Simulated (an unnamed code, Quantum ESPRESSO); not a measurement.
# 1T-SiS2, layer by layer, part 2 of 8

What does each added layer of 1T-SiS2 bring in screening, and what does it do to the gap?

Quantum ESPRESSO 7.5; plane-wave DFT, RPBE, GBRV ultrasoft pseudopotentials made under PBE; geometry by the unnamed code with PAW datasets.

So far: Set-up; Geometry from the unnamed code, 1 layer.

### Step 3. Ground state, 1 layer: no field

The zero-field run is the reference. tefield and dipfield are on already, so that all runs share k-points and boundary.

Level of this step: plane-wave DFT, RPBE, GBRV ultrasoft pseudopotentials made under PBE (Quantum ESPRESSO 7.5). input_dft overrides the functional of the files.

File n1.f0.in:

```
&control
  prefix = 'n1.f0'
  outdir = './out'
  pseudo_dir = './pseudo'
  calculation = 'scf'
  tprnfor = .true.
  tefield = .true.
  dipfield = .true.
/
&system
  ibrav = 0
  nat = 3
  ntyp = 2
  ecutwfc = 40
  ecutrho = 200
  input_dft = 'rpbe'
  occupations = 'smearing'
  smearing = 'fd'
  degauss = 0.004
  edir = 3
  emaxpos = 0.97
  eopreg = 0.04
  eamp = 0.0
  nbnd = 12
/
&electrons
  conv_thr = 1e-09
  mixing_beta = 0.4
  electron_maxstep = 120
  mixing_mode = 'plain'
/
ATOMIC_SPECIES
  S   32.0600  s_pbe_v1.4.uspp.F.UPF
  Si  28.0850  si_pbe_v1.uspp.F.UPF
CELL_PARAMETERS angstrom
  3.29997924577640 0.00000000000000 0.00000000000000
  -1.64998962288820 2.85786585880378 0.00000000000000
  0.00000000000000 0.00000000000000 18.78885438200000
ATOMIC_POSITIONS crystal
  S   0.666666666667 0.333333333333 0.429540575772
  Si  -0.000000000000 -0.000000000000 0.499999999889
  S   0.333333333333 0.666666666667 0.570459424339
K_POINTS automatic
  12 12 1 0 0 0
```

Launch:

```
$ OMP_NUM_THREADS=1 mpirun -n 4 pw.x -nk 4 -in n1.f0.in > n1.f0.out
```

Log:

```text
Program PWSCF v.7.5 starts
[citation notice left out]

     Parallel version (MPI & OpenMP), running on       4 processor cores
     Number of MPI processes:                 4
     Threads/MPI process:                     1

     MPI processes distributed on     1 nodes
[...]
Current dimensions of program PWSCF are:
     Max number of different atomic species (ntypx) = 10
     Max number of k-points (npk) =  40000
     Max angular momentum in pseudopotentials (lmaxx) =  4
     Presently no symmetry can be used with electric field

     IMPORTANT: XC functional enforced from input :
     Exchange-correlation= RPBE
                           (   1   4  44   4   0   0   0)
     Any further DFT definition will be discarded
     Please, verify this is what you really want

     K-points division:     npool     =       4
     Subspace diagonalization in iterative solution of the eigenvalue problem:
     a serial algorithm will be used

     G-vector sticks info
     --------------------
     sticks:   dense  smooth     PW     G-vecs:    dense   smooth      PW
     Sum         535     433    151                56961    41051    7985

     Using Slab Decomposition

     bravais-lattice index     =            0
     lattice parameter (alat)  =       6.2361  a.u.
     unit-cell volume          =    1195.7763 (a.u.)^3
     number of atoms/cell      =            3
     number of atomic types    =            2
     number of electrons       =        16.00
     number of Kohn-Sham states=           12
     kinetic-energy cutoff     =      40.0000  Ry
     charge density cutoff     =     200.0000  Ry
     scf convergence threshold =      1.0E-09
     mixing beta               =       0.4000
     number of iterations used =            8  plain     mixing
     Exchange-correlation= RPBE
                           (   1   4  44   4   0   0   0)

     celldm(1)=   6.236057  celldm(2)=   0.000000  celldm(3)=   0.000000
     celldm(4)=   0.000000  celldm(5)=   0.000000  celldm(6)=   0.000000

     crystal axes: (cart. coord. in units of alat)
               a(1) = (   1.000000   0.000000   0.000000 )
               a(2) = (  -0.500000   0.866025   0.000000 )
               a(3) = (   0.000000   0.000000   5.693628 )

     reciprocal axes: (cart. coord. in units 2 pi/alat)
               b(1) = (  1.000000  0.577350 -0.000000 )
               b(2) = (  0.000000  1.154701  0.000000 )
               b(3) = (  0.000000 -0.000000  0.175635 )

     PseudoPot. # 1 for S  read from file:
     ./pseudo/s_pbe_v1.4.uspp.F.UPF
     Pseudo is Ultrasoft + core correction, Zval =  6.0
     Generated by new atomic code, or converted to UPF format
     Using radial grid of  907 points,  6 beta functions with:
                l(1) =   0
                l(2) =   0
                l(3) =   1
                l(4) =   1
                l(5) =   2
                l(6) =   2
     Q(r) pseudized with  8 coefficients,  rinner =    1.300   1.300   1.300
                                                       1.300   1.300

     PseudoPot. # 2 for Si read from file:
     ./pseudo/si_pbe_v1.uspp.F.UPF
     Pseudo is Ultrasoft + core correction, Zval =  4.0
     Generated by new atomic code, or converted to UPF format
     Using radial grid of  899 points,  6 beta functions with:
                l(1) =   0
                l(2) =   0
                l(3) =   1
                l(4) =   1
                l(5) =   2
                l(6) =   2
     Q(r) pseudized with  8 coefficients,  rinner =    0.900   0.900   0.900
                                                       0.900   0.900

     atomic species   valence    mass     pseudopotential
     S                 6.00    32.06000     S ( 1.00)
     Si                4.00    28.08500     Si( 1.00)

     No symmetry found

   Cartesian axes

     site n.     atom                  positions (alat units)
         1        S      tau(   1) = (   0.5000000   0.2886751   2.4456443  )
         2        Si     tau(   2) = (   0.0000000   0.0000000   2.8468140  )
         3        S      tau(   3) = (  -0.0000000   0.5773503   3.2479838  )

     number of k points=    74  Fermi-Dirac smearing, width (Ry)=  0.0040
                       cart. coord. in units 2pi/alat
        k(    1) = (   0.0000000   0.0000000   0.0000000), wk =   0.0138889
        k(    2) = (   0.0000000   0.0962250   0.0000000), wk =   0.0277778
        k(    3) = (   0.0000000   0.1924501   0.0000000), wk =   0.0277778
        k(    4) = (   0.0000000   0.2886751   0.0000000), wk =   0.0277778
        k(    5) = (   0.0000000   0.3849002   0.0000000), wk =   0.0277778
        k(    6) = (   0.0000000   0.4811252   0.0000000), wk =   0.0277778
        k(    7) = (   0.0000000  -0.5773503   0.0000000), wk =   0.0138889
        k(    8) = (   0.0833333   0.0481125   0.0000000), wk =   0.0277778
        k(    9) = (   0.0833333   0.1443376   0.0000000), wk =   0.0277778
        k(   10) = (   0.0833333   0.2405626   0.0000000), wk =   0.0277778
[...]
k(   74) = (  -0.5000000  -0.8660254   0.0000000), wk =   0.0138889

     Dense  grid:    56961 G-vectors     FFT dimensions: (  30,  30, 160)

     Smooth grid:    41051 G-vectors     FFT dimensions: (  25,  25, 144)

     Initial potential from superposition of free atoms

     starting charge      15.9993, renormalised to      16.0000

     negative rho (up, down):  3.574E-04 0.000E+00

     Adding external electric field

     Computed dipole along edir(3) :
        Dipole               -0.0000 Ry au,         -0.0000 Debye
        Dipole field         -0.0000 Ry au,

        Potential amp.        0.0000 Ry
        Total length         34.0856 bohr

     Starting wfcs are   12 randomized atomic wfcs

     Self-consistent Calculation

     iteration #  1     ecut=    40.00 Ry     beta= 0.40
     Davidson diagonalization with overlap
     ethr =  1.00E-02,  avg # of iterations =  4.0

     Threshold (ethr) on eigenvalues was too large:
     Diagonalizing with lowered threshold

     Davidson diagonalization with overlap
     ethr =  4.60E-04,  avg # of iterations =  3.8

     negative rho (up, down):  3.482E-04 0.000E+00

     Adding external electric field

     Computed dipole along edir(3) :
        Dipole                0.0001 Ry au,          0.0002 Debye
        Dipole field          0.0000 Ry au,

        Potential amp.       -0.0001 Ry
        Total length         34.0856 bohr

     total energy              =     -57.97162149 Ry
     estimated scf accuracy    <       0.07495882 Ry

     iteration #  2     ecut=    40.00 Ry     beta= 0.40
[...]
negative rho (up, down):  3.562E-04 0.000E+00

[...]
Dipole               -0.0002 Ry au,         -0.0006 Debye
[...]
total energy              =     -57.97503703 Ry
     estimated scf accuracy    <       0.01397087 Ry

     iteration #  3     ecut=    40.00 Ry     beta= 0.40
[...]
negative rho (up, down):  3.586E-04 0.000E+00

[...]
Dipole                0.0003 Ry au,          0.0009 Debye
[...]
total energy              =     -57.97698598 Ry
     estimated scf accuracy    <       0.00184925 Ry

     iteration #  4     ecut=    40.00 Ry     beta= 0.40
[...]
negative rho (up, down):  3.611E-04 0.000E+00

[...]
Dipole               -0.0012 Ry au,         -0.0030 Debye
[...]
total energy              =     -57.97717848 Ry
     estimated scf accuracy    <       0.00044400 Ry

     iteration #  5     ecut=    40.00 Ry     beta= 0.40
[...]
negative rho (up, down):  3.626E-04 0.000E+00

[...]
Dipole                0.0012 Ry au,          0.0032 Debye
[...]
total energy              =     -57.97724277 Ry
     estimated scf accuracy    <       0.00003147 Ry

     iteration #  6     ecut=    40.00 Ry     beta= 0.40
[...]
negative rho (up, down):  3.635E-04 0.000E+00

[...]
Dipole               -0.0002 Ry au,         -0.0005 Debye
[...]
total energy              =     -57.97725453 Ry
     estimated scf accuracy    <       0.00000785 Ry

     iteration #  7     ecut=    40.00 Ry     beta= 0.40
[...]
negative rho (up, down):  3.637E-04 0.000E+00

[...]
Dipole                0.0000 Ry au,          0.0000 Debye
[...]
total energy              =     -57.97725632 Ry
     estimated scf accuracy    <       0.00000562 Ry

     iteration #  8     ecut=    40.00 Ry     beta= 0.40
[...]
negative rho (up, down):  3.638E-04 0.000E+00

[...]
Dipole                0.0000 Ry au,          0.0000 Debye
[...]
total energy              =     -57.97725727 Ry
     estimated scf accuracy    <       0.00000007 Ry

     iteration #  9     ecut=    40.00 Ry     beta= 0.40
[...]
negative rho (up, down):  3.639E-04 0.000E+00

[...]
Dipole               -0.0000 Ry au,         -0.0000 Debye
[...]
total energy              =     -57.97725737 Ry
     estimated scf accuracy    <          9.1E-09 Ry

     iteration # 10     ecut=    40.00 Ry     beta= 0.40
[...]
negative rho (up, down):  3.640E-04 0.000E+00

[...]
Dipole                0.0000 Ry au,          0.0000 Debye
[...]
total energy              =     -57.97725736 Ry
     estimated scf accuracy    <       0.00000002 Ry

     iteration # 11     ecut=    40.00 Ry     beta= 0.40
[...]
negative rho (up, down):  3.641E-04 0.000E+00

[...]
Dipole               -0.0000 Ry au,         -0.0000 Debye
[...]
End of self-consistent calculation

          k = 0.0000 0.0000 0.0000 (  5159 PWs)   bands (ev):

   -17.7143 -15.1319  -7.9205  -3.6448  -2.9884  -2.9884  -2.9275  -2.9275
     1.3482   2.0568   2.6729   2.6729

          k = 0.0000 0.0962 0.0000 (  5125 PWs)   bands (ev):

   -17.6118 -15.0607  -7.8752  -4.0383  -3.5762  -3.5210  -3.1274  -2.6126
     1.6131   2.4060   2.8017   2.8747

          k = 0.0000 0.1925 0.0000 (  5105 PWs)   bands (ev):

   -17.3083 -14.8593  -7.8048  -5.5521  -4.1410  -4.0517  -3.4904  -2.5638
     1.1488   2.9088   3.4132   3.6144

          k = 0.0000 0.2887 0.0000 (  5129 PWs)   bands (ev):

   -16.8177 -14.5719  -8.1020  -6.7495  -4.9827  -4.6994  -3.3970  -2.7168
     0.3451   3.0636   3.6158   4.0089

          k = 0.0000 0.3849 0.0000 (  5107 PWs)   bands (ev):

   -16.1725 -14.3032  -9.1055  -7.3527  -5.3848  -5.1297  -3.3737  -2.9234
    -0.3832   2.8506   3.2317   4.3431

          k = 0.0000 0.4811 0.0000 (  5105 PWs)   bands (ev):

   -15.4519 -14.2472  -9.9638  -7.9384  -5.3982  -5.2209  -3.4709  -3.0809
    -0.8972   2.7476   2.8991   4.3688

[...]
the Fermi energy is    -1.7965 ev

!    total energy              =     -57.97725736 Ry
     estimated scf accuracy    <          6.5E-10 Ry
     smearing contrib. (-TS)   =      -0.00000001 Ry
     internal energy E=F+TS    =     -57.97725735 Ry

     The total energy is F=E-TS. E is the sum of the following terms:
     one-electron contribution =    -322.43314491 Ry
     hartree contribution      =     164.41604931 Ry
     xc contribution           =     -21.39438774 Ry
     ewald contribution        =     121.43422600 Ry
     electric field correction =       0.00000000 Ry

     convergence has been achieved in  11 iterations

     negative rho (up, down):  3.641E-04 0.000E+00

     Forces acting on atoms (cartesian axes, Ry/au):

     atom    1 type  1   force =     0.00000020   -0.00000015   -0.00237994
     atom    2 type  2   force =    -0.00000000    0.00000000   -0.00000049
     atom    3 type  1   force =    -0.00000020    0.00000015    0.00238043

     Total force =     0.003366     Total SCF correction =     0.000075

[...]
=------------------------------------------------------------------------------=
   JOB DONE.
=------------------------------------------------------------------------------=
[...]
```

Hardware: 4 MPI ranks of Arm Neoverse V2, shared host.

Read from the output:

```
free energy                          : -788.8208 eV
Fermi energy                         : -1.796 eV
dipole along the normal              : 0 e·Å
valence top, on the run's zero       : -2.564 eV
conduction bottom, on the run's zero : -1.085 eV
gap by band count                    : 1.479 eV
```

The run needed 11 iterations to bring the estimated error under 1e-09 Ry; the largest force on any atom, held or free, is 0.06 eV/Å.

### Step 4. Electrostatic potential, 1 layer

The vacuum level is read from the electrostatic potential (plot_num = 11), averaged over planes.

File n1.f0.pot.in:

```
&inputpp
  prefix = 'n1.f0'
  outdir = './out'
  filplot = 'n1.f0.pot.dat'
  plot_num = 11
/
```

Launch:

```
$ OMP_NUM_THREADS=1 mpirun -n 4 pp.x -in n1.f0.pot.in > n1.f0.pot.out
```

Log:

```text
[banner, memory and clock lines left out]
Program POST-PROC v.7.5 starts

          URL

     ./out/n1.f0.save/

     IMPORTANT: XC functional enforced from input :
     Exchange-correlation= RPBE
                           (   1   4  44   4   0   0   0)
     Any further DFT definition will be discarded
     Please, verify this is what you really want

     negative rho (up, down):  3.641E-04 0.000E+00

     Adding external electric field

     Computed dipole along edir(3) :
        Dipole               -0.0000 Ry au,         -0.0000 Debye
        Dipole field         -0.0000 Ry au,

        Potential amp.        0.0000 Ry
        Total length         34.0856 bohr

     Calling punch_plot, plot_num =  11

     Adding external electric field

     Computed dipole along edir(3) :
        Dipole               -0.0000 Ry au,         -0.0000 Debye
        Dipole field         -0.0000 Ry au,

        Potential amp.        0.0000 Ry
        Total length         34.0856 bohr

     Writing data to file  n1.f0.pot.dat
     Message from routine chdens:
     namelist plot not found or invalid, exiting

Note: The following floating-point exceptions are signalling: IEEE_UNDERFLOW_FLAG
Note: The following floating-point exceptions are signalling: IEEE_UNDERFLOW_FLAG
Note: The following floating-point exceptions are signalling: IEEE_UNDERFLOW_FLAG
Note: The following floating-point exceptions are signalling: IEEE_UNDERFLOW_FLAG
```

This step gave:

```
slope of the potential above                                          : 2.52e-5 eV/Å
upper vacuum line continued to the top atoms, over the valence top    : 6.418 eV
slope of the potential below                                          : -2.69e-5 eV/Å
lower vacuum line continued to the bottom atoms, over the valence top : 6.418 eV
vacuum level at the upper face over the valence top of the mesh       : 6.418 eV
vacuum level at the lower face over the valence top of the mesh       : 6.418 eV
```

Electrostatic potential energy of an electron, with the sawtooth; zero at the highest filled level of the SCF mesh. Table of potential energy, planar mean by z:

```
z (Å)  potential energy, planar mean (eV)
  0.0                                6.42
  0.5                                6.42
  1.0                                6.42
  1.5                                6.42
  2.0                                6.42
  2.5                                6.42
  3.0                                6.42
  3.5                                6.42
  4.0                                6.42
  4.5                                6.42
  5.0                                6.41
  5.5                                6.40
  6.0                                6.34
  6.5                                6.06
  7.0                                4.71
  7.5                               -1.45
  8.0                               -11.5
  8.5                               -8.20
  9.0                               -8.01
  9.5                               -10.4
 10.0                               -6.38
 10.5                               -10.9
 11.0                               -8.28
 11.5                                2.28
 12.0                                5.54
 12.5                                6.23
 13.0                                6.38
 13.5                                6.41
 14.0                                6.42
 14.5                                6.42
 15.0                                6.42
 15.5                                6.42
 16.0                                6.42
 16.5                                6.42
 17.0                                6.42
 17.5                                6.42
 18.0                                6.42
 18.5                                6.42
```

### Step 5. SCF with pw.x, 1 layer: field 0.1 V/Å

eamp is the field in Hartree atomic units (1 a.u. = 51.42 V/Å). With dipfield on, it is the field in the vacuum beside an isolated sheet. The run starts from the density of the one before.

n1.f1.in is the input of step 3 with these lines changed:

```diff
@@ -1,3 +1,3 @@
 &control
-  prefix = 'n1.f0'
+  prefix = 'n1.f1'
   outdir = './out'
@@ -22,3 +22,3 @@
   eopreg = 0.04
-  eamp = 0.0
+  eamp = 0.00194469
   nbnd = 12
@@ -30,2 +30,3 @@
   mixing_mode = 'plain'
+  startingpot = 'file'
 /
```

Launch:

```
$ cp -r out/n1.f0.save out/n1.f1.save
$ OMP_NUM_THREADS=1 mpirun -n 4 pw.x -nk 4 -in n1.f1.in > n1.f1.out
```

Log:

```text
[banner, memory and clock lines left out]
Program PWSCF v.7.5 starts
[...]
number of electrons       =        16.00
     number of Kohn-Sham states=           12
     kinetic-energy cutoff     =      40.0000  Ry
     charge density cutoff     =     200.0000  Ry
[...]
number of k points=    74  Fermi-Dirac smearing, width (Ry)=  0.0040
[...]
Dense  grid:    56961 G-vectors     FFT dimensions: (  30,  30, 160)
[...]
The initial density is read from file :
[...]
negative rho (up, down):  3.641E-04 0.000E+00
[...]
Starting wfcs are   12 randomized atomic wfcs
[...]
negative rho (up, down):  3.643E-04 0.000E+00
[...]
estimated scf accuracy    <       0.00361377 Ry
[...]
negative rho (up, down):  3.646E-04 0.000E+00
[...]
estimated scf accuracy    <       0.01347662 Ry
[...]
negative rho (up, down):  3.644E-04 0.000E+00
[...]
estimated scf accuracy    <       0.00003684 Ry
[...]
negative rho (up, down):  3.642E-04 0.000E+00
[...]
estimated scf accuracy    <       0.00001872 Ry
[...]
negative rho (up, down):  3.642E-04 0.000E+00
[...]
estimated scf accuracy    <       0.00000079 Ry
[...]
negative rho (up, down):  3.641E-04 0.000E+00
[...]
estimated scf accuracy    <       0.00000002 Ry
[...]
negative rho (up, down):  3.640E-04 0.000E+00
[...]
estimated scf accuracy    <          2.7E-09 Ry
[...]
negative rho (up, down):  3.639E-04 0.000E+00
[...]
Computed dipole along edir(3) :
        Dipole                0.0450 Ry au,          0.1143 Debye
        Dipole field          0.0005 Ry au,
        E field amplitude [Ha a.u.]:  1.9447E-03
        Potential amp.        0.1004 Ry
        Total length         34.0856 bohr
[...]
the Fermi energy is    -1.7826 ev
!    total energy              =     -57.97734476 Ry
     estimated scf accuracy    <          1.4E-10 Ry
     smearing contrib. (-TS)   =      -0.00000001 Ry
     internal energy E=F+TS    =     -57.97734474 Ry
[...]
one-electron contribution =    -322.43254420 Ry
     hartree contribution      =     164.41548471 Ry
     xc contribution           =     -21.39435758 Ry
     ewald contribution        =     121.43422600 Ry
     electric field correction =      -0.00015367 Ry
     convergence has been achieved in   8 iterations
     negative rho (up, down):  3.639E-04 0.000E+00
[...]
Total force =     0.003695     Total SCF correction =     0.000025
[...]
```

Numbers from this step:

```
free energy                          : -788.8220 eV
Fermi energy                         : -1.783 eV
dipole along the normal              : 0.02380 e·Å
valence top, on the run's zero       : -2.550 eV
conduction bottom, on the run's zero : -1.071 eV
```

### Step 6. Electrostatic potential, 1 layer

File n1.f1.pot.in:

```
&inputpp
  prefix = 'n1.f1'
  outdir = './out'
  filplot = 'n1.f1.pot.dat'
  plot_num = 11
/
```

Launch:

```
$ OMP_NUM_THREADS=1 mpirun -n 4 pp.x -in n1.f1.pot.in > n1.f1.pot.out
```

This step gave:

| Quantity | Value |
| --- | --- |
| slope of the potential above | 0.1000 eV/Å |
| upper vacuum line continued to the top atoms, over the valence top | 6.322 eV |
| slope of the potential below | 0.09997 eV/Å |
| lower vacuum line continued to the bottom atoms, over the valence top | 6.514 eV |

The slope in the vacuum is 0.100 eV/Å for an applied 0.10 V/Å, as it should be.

(Part 2 of 8 ends here.)

[Logs are printed without paths, hosts, clocks, repeated set-up lines and the standing remarks that a program may print on its own settings, such as how far it seeks lower states.]

[Hosts, paths, dates, database ids (printed as entryN), source tags and the programs' standing remarks are cut or masked in the printed files.]

[Maps of the electrostatic potential energy from the unnamed code leave out the sawtooth potential of an applied field or a dipole correction, so their vacuum need not be flat; planar profiles and work functions include it.]
